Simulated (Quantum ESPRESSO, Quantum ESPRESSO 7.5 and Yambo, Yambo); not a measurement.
# ZrS2 (1T monolayer): G0W0 with Yambo, start to end

Aim: the G0W0 gap of ZrS2 (1T monolayer) on PBE, step by step.

Calculated with Quantum ESPRESSO 7.5 and Yambo 5.3.0; PBE and many-body steps on it, plane waves.

## (1) Set-up

The cell holds 3 atoms: 1 Zr and 2 S. Its edges and angles: a = 3.689 Å, b = 3.689 Å, c = 16.000 Å, α = 90.0°, β = 90.0°, γ = 120.0°. Vacuum lies along c.

Coordinates:

```cif
data_structure
_symmetry_space_group_name_H-M 'P 1'
_symmetry_Int_Tables_number 1
_cell_length_a 3.6891
_cell_length_b 3.6891
_cell_length_c 16.0000
_cell_angle_alpha 90.000
_cell_angle_beta 90.000
_cell_angle_gamma 120.000
_cell_volume 188.58
loop_
_atom_site_label
_atom_site_type_symbol
_atom_site_fract_x
_atom_site_fract_y
_atom_site_fract_z
_atom_site_occupancy
Zr1 Zr 0.00000 0.00000 0.50000 1
S2 S 0.33333 0.66667 0.59039 1
S3 S 0.66667 0.33333 0.40961 1
```

The structure was relaxed with PBE. The runs that relaxed it are not among those shown.

## (2) Ground state

This step: Quantum ESPRESSO 7.5; DFT, PBE, plane waves, norm-conserving pseudopotentials.

The ground-state density comes first.

Contents of pw.in:

```
&control
  calculation = 'scf'
  prefix = 'x'
  outdir = 'o'
  pseudo_dir = 'pseudo'
/
&system
  ibrav = 0
  nat = 3
  ntyp = 2
  ecutwfc = 58.0
  nbnd = 17
  force_symmorphic = .true.
/
&electrons
  conv_thr = 1e-10
  electron_maxstep = 80
  mixing_beta = 0.5
/
ATOMIC_SPECIES
  Zr 91.224 Zr.upf
  S 32.06 S.upf
CELL_PARAMETERS angstrom
  3.6890878886 -0.0000000002 0.0000000000
  -1.8445439442 3.1948438284 0.0000000000
  0.0000000000 0.0000000000 16.0000000000
ATOMIC_POSITIONS crystal
  Zr 0.0000000000 0.0000000000 0.5000000000
  S 0.3333333333 0.6666666667 0.5903858187
  S 0.6666666667 0.3333333333 0.4096141813
K_POINTS automatic
  9 9 1 0 0 0
```

Run with:

```console
$ OMP_NUM_THREADS=1 mpirun -n 8 pw.x -nk 8 -in pw.in > pw.out
```

The log of the run:

```text
Program PWSCF v.7.5 starts

     This program is part of the open-source Quantum ESPRESSO suite
     for quantum simulation of materials; please cite
         "P. Giannozzi et al., J. Phys.:Condens. Matter 21 395502 (2009);
         "P. Giannozzi et al., J. Phys.:Condens. Matter 29 465901 (2017);
         "P. Giannozzi et al., J. Chem. Phys. 152 154105 (2020);
     in publications or presentations arising from this work. More details at
     Message from routine setup:
     using ibrav=0 with symmetry is DISCOURAGED, use correct ibrav instead

     G-vector sticks info

     bravais-lattice index     =            0
     lattice parameter (alat)  =       6.9714  a.u.
     unit-cell volume          =    1272.5804 (a.u.)^3
     number of atoms/cell      =            3
     number of atomic types    =            2
     number of electrons       =        24.00
     number of Kohn-Sham states=           17
     kinetic-energy cutoff     =      58.0000  Ry
     charge density cutoff     =     232.0000  Ry
     scf convergence threshold =      1.0E-10
     mixing beta               =       0.5000
     number of iterations used =            8  plain     mixing
     Exchange-correlation= PBE
                           (   1   4   3   4   0   0   0)

     celldm(1)=   6.971366  celldm(2)=   0.000000  celldm(3)=   0.000000
     celldm(4)=   0.000000  celldm(5)=   0.000000  celldm(6)=   0.000000

     crystal axes: (cart. coord. in units of alat)
               a(1) = (   1.000000  -0.000000   0.000000 )
               a(2) = (  -0.500000   0.866025   0.000000 )
               a(3) = (   0.000000   0.000000   4.337115 )

     reciprocal axes: (cart. coord. in units 2 pi/alat)
               b(1) = (  1.000000  0.577350 -0.000000 )
               b(2) = (  0.000000  1.154701 -0.000000 )
               b(3) = ( -0.000000 -0.000000  0.230568 )
     Pseudo is Norm-conserving + core correction, Zval = 12.0
     Generated using ONCVPSP code by D. R. Hamann
     Using radial grid of 1622 points,  6 beta functions with:
     Pseudo is Norm-conserving + core correction, Zval =  6.0
     Generated using ONCVPSP code by D. R. Hamann
     Using radial grid of 1146 points,  6 beta functions with:
     Zr               12.00    91.22400     Zr( 1.00)
     S                 6.00    32.06000     S ( 1.00)

     12 Sym. Ops., with inversion, found

   Cartesian axes

     site n.     atom                  positions (alat units)
         1        Zr     tau(   1) = (   0.0000000   0.0000000   2.1685577  )
         2        S      tau(   2) = (  -0.0000000   0.5773503   2.5605714  )
         3        S      tau(   3) = (   0.5000000   0.2886751   1.7765440  )

     number of k points=    12
                       cart. coord. in units 2pi/alat
        k(    1) = (   0.0000000   0.0000000   0.0000000), wk =   0.0246914
        k(    2) = (   0.0000000   0.1283001   0.0000000), wk =   0.1481481
        k(    3) = (   0.0000000   0.2566001   0.0000000), wk =   0.1481481
        k(    4) = (   0.0000000   0.3849002   0.0000000), wk =   0.1481481
        k(    5) = (   0.0000000   0.5132002   0.0000000), wk =   0.1481481
        k(    6) = (   0.1111111   0.1924501   0.0000000), wk =   0.1481481
        k(    7) = (   0.1111111   0.3207501   0.0000000), wk =   0.2962963
        k(    8) = (   0.1111111   0.4490502   0.0000000), wk =   0.2962963
        k(    9) = (   0.1111111   0.5773503   0.0000000), wk =   0.1481481
        k(   10) = (   0.2222222   0.3849002   0.0000000), wk =   0.1481481
        k(   11) = (   0.2222222   0.5132002   0.0000000), wk =   0.2962963
        k(   12) = (   0.3333333   0.5773503   0.0000000), wk =   0.0493827

     Dense  grid:    75831 G-vectors     FFT dimensions: (  36,  36, 150)

     Initial potential from superposition of free atoms

     starting charge      23.9976, renormalised to      24.0000
     Starting wfcs are   18 randomized atomic wfcs

     per-process dynamical memory:    56.1 Mb

     Self-consistent Calculation

     iteration #  1     ecut=    58.00 Ry     beta= 0.50

     Threshold (ethr) on eigenvalues was too large:
     Diagonalizing with lowered threshold

     total energy              =    -145.67468533 Ry
     estimated scf accuracy    <       0.21268211 Ry

     iteration #  2     ecut=    58.00 Ry     beta= 0.50

     total energy              =    -145.70281387 Ry
     estimated scf accuracy    <       0.10497623 Ry

     iteration #  3     ecut=    58.00 Ry     beta= 0.50

     total energy              =    -145.72941513 Ry
     estimated scf accuracy    <       0.02042816 Ry

     iteration #  4     ecut=    58.00 Ry     beta= 0.50

     total energy              =    -145.73175150 Ry
     estimated scf accuracy    <       0.00117188 Ry

     iteration #  5     ecut=    58.00 Ry     beta= 0.50

     total energy              =    -145.73192759 Ry
     estimated scf accuracy    <       0.00039544 Ry

     iteration #  6     ecut=    58.00 Ry     beta= 0.50

     total energy              =    -145.73197203 Ry
     estimated scf accuracy    <       0.00001292 Ry

     iteration #  7     ecut=    58.00 Ry     beta= 0.50

     total energy              =    -145.73197797 Ry
     estimated scf accuracy    <       0.00000529 Ry

     iteration #  8     ecut=    58.00 Ry     beta= 0.50

     total energy              =    -145.73197857 Ry
     estimated scf accuracy    <       0.00000071 Ry

     iteration #  9     ecut=    58.00 Ry     beta= 0.50

     total energy              =    -145.73197866 Ry
     estimated scf accuracy    <       0.00000003 Ry

     iteration # 10     ecut=    58.00 Ry     beta= 0.50

     total energy              =    -145.73197867 Ry
     estimated scf accuracy    <       0.00000001 Ry

     iteration # 11     ecut=    58.00 Ry     beta= 0.50

     total energy              =    -145.73197867 Ry
     estimated scf accuracy    <          9.1E-10 Ry

     iteration # 12     ecut=    58.00 Ry     beta= 0.50

     total energy              =    -145.73197867 Ry
     estimated scf accuracy    <          1.7E-10 Ry

     iteration # 13     ecut=    58.00 Ry     beta= 0.50

     End of self-consistent calculation

          k = 0.0000 0.0000 0.0000 (  9571 PWs)   bands (ev):

   -50.5215 -28.5738 -28.4286 -28.4286 -13.9531 -12.8096  -5.2544  -4.2192
    -4.2192  -2.3878  -1.6160  -1.6160   0.0733   0.0733   1.0243   3.6152
     3.6152

          k = 0.0000 0.1283 0.0000 (  9567 PWs)   bands (ev):

   -50.5194 -28.5676 -28.4579 -28.4349 -13.8323 -12.8291  -5.1043  -4.4396
    -4.1458  -2.3586  -2.1328  -1.9314   0.1523   0.4648   1.1927   3.0958
     3.5383

          k = 0.0000 0.2566 0.0000 (  9525 PWs)   bands (ev):

   -50.5143 -28.5526 -28.5302 -28.4507 -13.5192 -12.8714  -4.8436  -4.6166
    -3.9956  -3.5613  -2.3757  -1.9720  -0.0086   1.0887   1.5441   2.8633
     3.5043

          k = 0.0000 0.3849 0.0000 (  9500 PWs)   bands (ev):

     [... further k-points ...]

     highest occupied, lowest unoccupied level (ev):    -1.6160   -0.3865

!    total energy              =    -145.73197867 Ry
     estimated scf accuracy    <          3.3E-11 Ry

     The total energy is the sum of the following terms:
     one-electron contribution =    -510.06976993 Ry
     hartree contribution      =     255.80563088 Ry
     xc contribution           =     -32.71043006 Ry
     ewald contribution        =     141.24259045 Ry

     convergence has been achieved in  13 iterations

     XML data file, charge density, pseudopotentials, collected wavefunctions

=------------------------------------------------------------------------------=
   JOB DONE.
=------------------------------------------------------------------------------=
```

Wall time 23 s (8 MPI ranks of Intel Xeon Platinum 8259CL at 2.50GHz (Skylake/Cascade Lake), shared host); peak memory 0.87 GiB; 3 min of CPU time.

Numbers from this step:

| Quantity | Value |
| --- | --- |
| total energy | -1982.7846 eV |
| gap | 1.230 eV |
| k of the valence top | 0, 0, 0 |
| k of the conduction bottom | 0, 0.4444, 0 |
| least direct gap | 1.689 eV |

The gap is indirect, with the least direct gap 0.46 eV higher.

## (3) Bands along the symmetry lines

The cheap functional maps the bands first; the places of the edges decide which points the dearer methods must see.

Contents of pw.in:

```
&control
  calculation = 'bands'
  prefix = 'x'
  outdir = 'o'
  pseudo_dir = 'pseudo'
/
&system
  ibrav = 0
  nat = 3
  ntyp = 2
  ecutwfc = 58.0
  nbnd = 18
  force_symmorphic = .true.
/
&electrons
  conv_thr = 1e-9
  electron_maxstep = 80
  diago_full_acc = .true.
  diago_thr_init = 5e-6
/
ATOMIC_SPECIES
  Zr 91.224 Zr.upf
  S 32.06 S.upf
CELL_PARAMETERS angstrom
  3.6890878886 -0.0000000002 0.0000000000
  -1.8445439442 3.1948438284 0.0000000000
  0.0000000000 0.0000000000 16.0000000000
ATOMIC_POSITIONS crystal
  Zr 0.0000000000 0.0000000000 0.5000000000
  S 0.3333333333 0.6666666667 0.5903858187
  S 0.6666666667 0.3333333333 0.4096141813
K_POINTS crystal
  25
  0.00000000 0.00000000 0.00000000 1
  0.06250000 0.00000000 0.00000000 1
  0.12500000 0.00000000 0.00000000 1
  0.18750000 0.00000000 0.00000000 1
  0.25000000 0.00000000 0.00000000 1
  0.31250000 0.00000000 0.00000000 1
  0.37500000 0.00000000 0.00000000 1
  0.43750000 0.00000000 0.00000000 1
  0.50000000 0.00000000 0.00000000 1
  0.47916667 0.04166667 0.00000000 1
  0.45833333 0.08333333 0.00000000 1
  0.43750000 0.12500000 0.00000000 1
  0.41666666 0.16666666 0.00000000 1
  0.39583333 0.20833333 0.00000000 1
  0.37500000 0.25000000 0.00000000 1
  0.35416666 0.29166666 0.00000000 1
  0.33333333 0.33333333 0.00000000 1
  0.29166666 0.29166666 0.00000000 1
  0.25000000 0.25000000 0.00000000 1
  0.20833333 0.20833333 0.00000000 1
  0.16666666 0.16666666 0.00000000 1
  0.12500000 0.12500000 0.00000000 1
  0.08333333 0.08333333 0.00000000 1
  0.04166667 0.04166667 0.00000000 1
  0.00000000 0.00000000 0.00000000 1
```

The log of the run:

```text
[banner, memory and clock lines left out]
Program PWSCF v.7.5 starts

     Atomic positions and unit cell read from directory:
     o/x.save/

     Message from routine setup:
     using ibrav=0 with symmetry is DISCOURAGED, use correct ibrav instead

     G-vector sticks info

     bravais-lattice index     =            0
     lattice parameter (alat)  =       6.9714  a.u.
     unit-cell volume          =    1272.5804 (a.u.)^3
     number of atoms/cell      =            3
     number of atomic types    =            2
     number of electrons       =        24.00
     number of Kohn-Sham states=           18
     kinetic-energy cutoff     =      58.0000  Ry
     charge density cutoff     =     232.0000  Ry
     Exchange-correlation= PBE
                           (   1   4   3   4   0   0   0)

     celldm(1)=   6.971366  celldm(2)=   0.000000  celldm(3)=   0.000000
     celldm(4)=   0.000000  celldm(5)=   0.000000  celldm(6)=   0.000000

     crystal axes: (cart. coord. in units of alat)
               a(1) = (   1.000000  -0.000000   0.000000 )
               a(2) = (  -0.500000   0.866025   0.000000 )
               a(3) = (   0.000000   0.000000   4.337115 )

     reciprocal axes: (cart. coord. in units 2 pi/alat)
               b(1) = (  1.000000  0.577350 -0.000000 )
               b(2) = (  0.000000  1.154701 -0.000000 )
               b(3) = ( -0.000000 -0.000000  0.230568 )
     Pseudo is Norm-conserving + core correction, Zval = 12.0
     Generated using ONCVPSP code by D. R. Hamann
     Using radial grid of 1622 points,  6 beta functions with:
     Pseudo is Norm-conserving + core correction, Zval =  6.0
     Generated using ONCVPSP code by D. R. Hamann
     Using radial grid of 1146 points,  6 beta functions with:
     Zr               12.00    91.22400     Zr( 1.00)
     S                 6.00    32.06000     S ( 1.00)

     12 Sym. Ops., with inversion, found

   Cartesian axes

     site n.     atom                  positions (alat units)
         1        Zr     tau(   1) = (   0.0000000   0.0000000   2.1685577  )
         2        S      tau(   2) = (  -0.0000000   0.5773503   2.5605714  )
         3        S      tau(   3) = (   0.5000000   0.2886751   1.7765440  )

     number of k points=    25
                       cart. coord. in units 2pi/alat
        k(    1) = (   0.0000000   0.0000000   0.0000000), wk =   0.0800000
        k(    2) = (   0.0625000   0.0360844   0.0000000), wk =   0.0800000
        k(    3) = (   0.1250000   0.0721688   0.0000000), wk =   0.0800000
[...]
[... 13 further rows ...]
        k(   24) = (   0.0416667   0.0721688   0.0000000), wk =   0.0800000
        k(   25) = (   0.0000000   0.0000000   0.0000000), wk =   0.0800000

     Dense  grid:    75831 G-vectors     FFT dimensions: (  36,  36, 150)

     The potential is recalculated from file :
     o/x.save/charge-density

     Starting wfcs are   18 randomized atomic wfcs

     Band Structure Calculation

     End of band structure calculation

          k = 0.0000 0.0000 0.0000 (  9571 PWs)   bands (ev):

   -50.5215 -28.5739 -28.4287 -28.4287 -13.9532 -12.8096  -5.2544  -4.2192
    -4.2192  -2.3878  -1.6161  -1.6160   0.0732   0.0732   1.0242   3.6151
     3.6151   3.9100

          k = 0.0625 0.0361 0.0000 (  9563 PWs)   bands (ev):

   -50.5209 -28.5719 -28.4382 -28.4307 -13.9141 -12.8160  -5.2057  -4.3025
[...]
3.5857   4.0258

          k = 0.1250 0.0722 0.0000 (  9559 PWs)   bands (ev):

[...]
3.5249   4.3282

[...]
k = 0.0417 0.0722 0.0000 (  9561 PWs)   bands (ev):

[...]
3.5644   4.0662

          k = 0.0000 0.0000 0.0000 (  9571 PWs)   bands (ev):

   -50.5215 -28.5739 -28.4287 -28.4287 -13.9532 -12.8096  -5.2544  -4.2192
    -4.2192  -2.3878  -1.6161  -1.6160   0.0732   0.0732   1.0242   3.6151
     3.6151   3.9100

     XML data file, pseudopotentials, collected wavefunctions
```

The job ended after 11 s (8 MPI ranks; peak memory 0.72 GiB; 90 s of CPU time).

This step gave:

```
gap                        : 1.208 eV
k of the valence top       : 0, 0, 0
k of the conduction bottom : 0.5, 0, 0
least direct gap           : 1.689 eV
```

The gap is 1.208 eV, −0.022 eV from the run before at this level.

Electronic bands along the path, in eV, zero at the top of the highest filled band:

```tsv
point	band 9	band 10	band 11	band 12	band 13	band 14	band 15	band 16
Γ	-2.60	-0.77	0.00	0.00	1.69	1.69	2.64	5.23
halfway	-2.35	-2.18	-0.84	-0.40	1.54	2.83	3.24	4.57
M	-2.36	-2.16	-1.10	-0.93	1.21	3.35	3.63	5.58
halfway	-2.14	-2.05	-1.74	-1.17	1.87	3.30	3.35	5.07
K	-3.03	-1.75	-1.75	-1.50	2.38	3.17	3.17	5.30
halfway	-2.60	-1.91	-1.48	-0.44	2.12	2.39	3.50	4.58
Γ	-2.60	-0.77	0.00	0.00	1.69	1.69	2.64	5.23
```

## (4) Empty states on the mesh, 6×6×1 mesh, 100 bands

The sums over transitions need many empty states on a uniform mesh; this step solves for them.

Contents of pw.in:

```
&control
  calculation = 'nscf'
  prefix = 'x'
  outdir = 'o'
  pseudo_dir = 'pseudo'
/
&system
  ibrav = 0
  nat = 3
  ntyp = 2
  ecutwfc = 58.0
  nbnd = 100
  force_symmorphic = .true.
/
&electrons
  conv_thr = 1e-9
  electron_maxstep = 80
  diago_full_acc = .true.
  diago_thr_init = 5e-6
/
ATOMIC_SPECIES
  Zr 91.224 Zr.upf
  S 32.06 S.upf
CELL_PARAMETERS angstrom
  3.6890878886 -0.0000000002 0.0000000000
  -1.8445439442 3.1948438284 0.0000000000
  0.0000000000 0.0000000000 16.0000000000
ATOMIC_POSITIONS crystal
  Zr 0.0000000000 0.0000000000 0.5000000000
  S 0.3333333333 0.6666666667 0.5903858187
  S 0.6666666667 0.3333333333 0.4096141813
K_POINTS automatic
  6 6 1 0 0 0
```

Run with:

```console
$ OMP_NUM_THREADS=1 mpirun -n 8 pw.x -nk 4 -in pw.in > pw.out
```

The log of the run:

```text
[banner, memory and clock lines left out]
Program PWSCF v.7.5 starts

     Atomic positions and unit cell read from directory:
     o/x.save/

     Message from routine setup:
     using ibrav=0 with symmetry is DISCOURAGED, use correct ibrav instead

     bravais-lattice index     =            0
     lattice parameter (alat)  =       6.9714  a.u.
     unit-cell volume          =    1272.5804 (a.u.)^3
     number of atoms/cell      =            3
     number of atomic types    =            2
     number of electrons       =        24.00
     number of Kohn-Sham states=          100
     kinetic-energy cutoff     =      58.0000  Ry
     charge density cutoff     =     232.0000  Ry
     Exchange-correlation= PBE
                           (   1   4   3   4   0   0   0)

     celldm(1)=   6.971366  celldm(2)=   0.000000  celldm(3)=   0.000000
     celldm(4)=   0.000000  celldm(5)=   0.000000  celldm(6)=   0.000000

     crystal axes: (cart. coord. in units of alat)
               a(1) = (   1.000000  -0.000000   0.000000 )
               a(2) = (  -0.500000   0.866025   0.000000 )
               a(3) = (   0.000000   0.000000   4.337115 )

     reciprocal axes: (cart. coord. in units 2 pi/alat)
               b(1) = (  1.000000  0.577350 -0.000000 )
               b(2) = (  0.000000  1.154701 -0.000000 )
               b(3) = ( -0.000000 -0.000000  0.230568 )
     Pseudo is Norm-conserving + core correction, Zval = 12.0
     Generated using ONCVPSP code by D. R. Hamann
     Using radial grid of 1622 points,  6 beta functions with:
     Pseudo is Norm-conserving + core correction, Zval =  6.0
     Generated using ONCVPSP code by D. R. Hamann
     Using radial grid of 1146 points,  6 beta functions with:
     Zr               12.00    91.22400     Zr( 1.00)
     S                 6.00    32.06000     S ( 1.00)

     12 Sym. Ops., with inversion, found

   Cartesian axes

     site n.     atom                  positions (alat units)
         1        Zr     tau(   1) = (   0.0000000   0.0000000   2.1685577  )
         2        S      tau(   2) = (  -0.0000000   0.5773503   2.5605714  )
         3        S      tau(   3) = (   0.5000000   0.2886751   1.7765440  )

     number of k points=     7
                       cart. coord. in units 2pi/alat
        k(    1) = (   0.0000000   0.0000000   0.0000000), wk =   0.0555556
        k(    2) = (   0.0000000   0.1924501   0.0000000), wk =   0.3333333
        k(    3) = (   0.0000000   0.3849002   0.0000000), wk =   0.3333333
        k(    4) = (  -0.0000000  -0.5773503   0.0000000), wk =   0.1666667
        k(    5) = (   0.1666667   0.2886751   0.0000000), wk =   0.3333333
        k(    6) = (   0.1666667   0.4811252   0.0000000), wk =   0.6666667
        k(    7) = (   0.3333333   0.5773503   0.0000000), wk =   0.1111111

     Dense  grid:    75831 G-vectors     FFT dimensions: (  36,  36, 150)

     The potential is recalculated from file :
     o/x.save/charge-density

     Starting wfcs are   18 randomized atomic wfcs +   82 random wfcs

     Band Structure Calculation

     End of band structure calculation

          k = 0.0000 0.0000 0.0000 (  9571 PWs)   bands (ev):

   -50.5215 -28.5739 -28.4287 -28.4287 -13.9532 -12.8096  -5.2544  -4.2192
    -4.2192  -2.3878  -1.6161  -1.6161   0.0732   0.0732   1.0242   3.6151
     3.6151   3.9100   4.5315   4.7384   5.1738   6.7995   7.4873   8.2044
[...]
31.5488  31.5676  32.7408  32.7408

          k = 0.0000 0.1925 0.0000 (  9531 PWs)   bands (ev):

[...]
31.7577  32.3043  32.8505  33.1330

          k = 0.0000 0.3849 0.0000 (  9500 PWs)   bands (ev):

[...]
28.6626  28.9626  29.3586  29.4932  29.9395  30.1457  30.4806  30.6140
    30.9128  30.9634  31.2667  31.3435  31.7911  31.8580  32.3495  32.4624
    32.6390  33.0330  33.2978  33.8493

          k =-0.0000-0.5774 0.0000 (  9430 PWs)   bands (ev):

     [... further k-points ...]

     highest occupied, lowest unoccupied level (ev):    -1.6161   -0.4081

     XML data file, pseudopotentials, collected wavefunctions
```

Wall time 18 s (8 MPI ranks); peak memory 0.8 GiB; 2.3 min of CPU time.

Numbers from this step:

```
gap                                                           : 1.208 eV
k of the valence top                                          : 0, 0, 0
k of the conduction bottom                                    : 0, -0.5, 0
least direct gap                                              : 1.689 eV
k points computed                                             : 7
lowest point of the top converged band, above the valence top : 34.36 eV
```

On this mesh the gap is 1.208 eV.

[end of part 1 of 2]

[Paths, hosts, dates, memory and timing lines, banners, echoed tables and standing remarks are left out of the program output.]

[Logs are printed without paths, hosts, clocks, repeated set-up lines and the standing remarks that a program may print on its own settings, such as how far it seeks lower states.]

[Runs of the session that timed out or met a known fault of the program may be left out.]

[Hosts, paths, dates, database ids (printed as entryN), source tags and the programs' standing remarks are cut or masked in the printed files.]
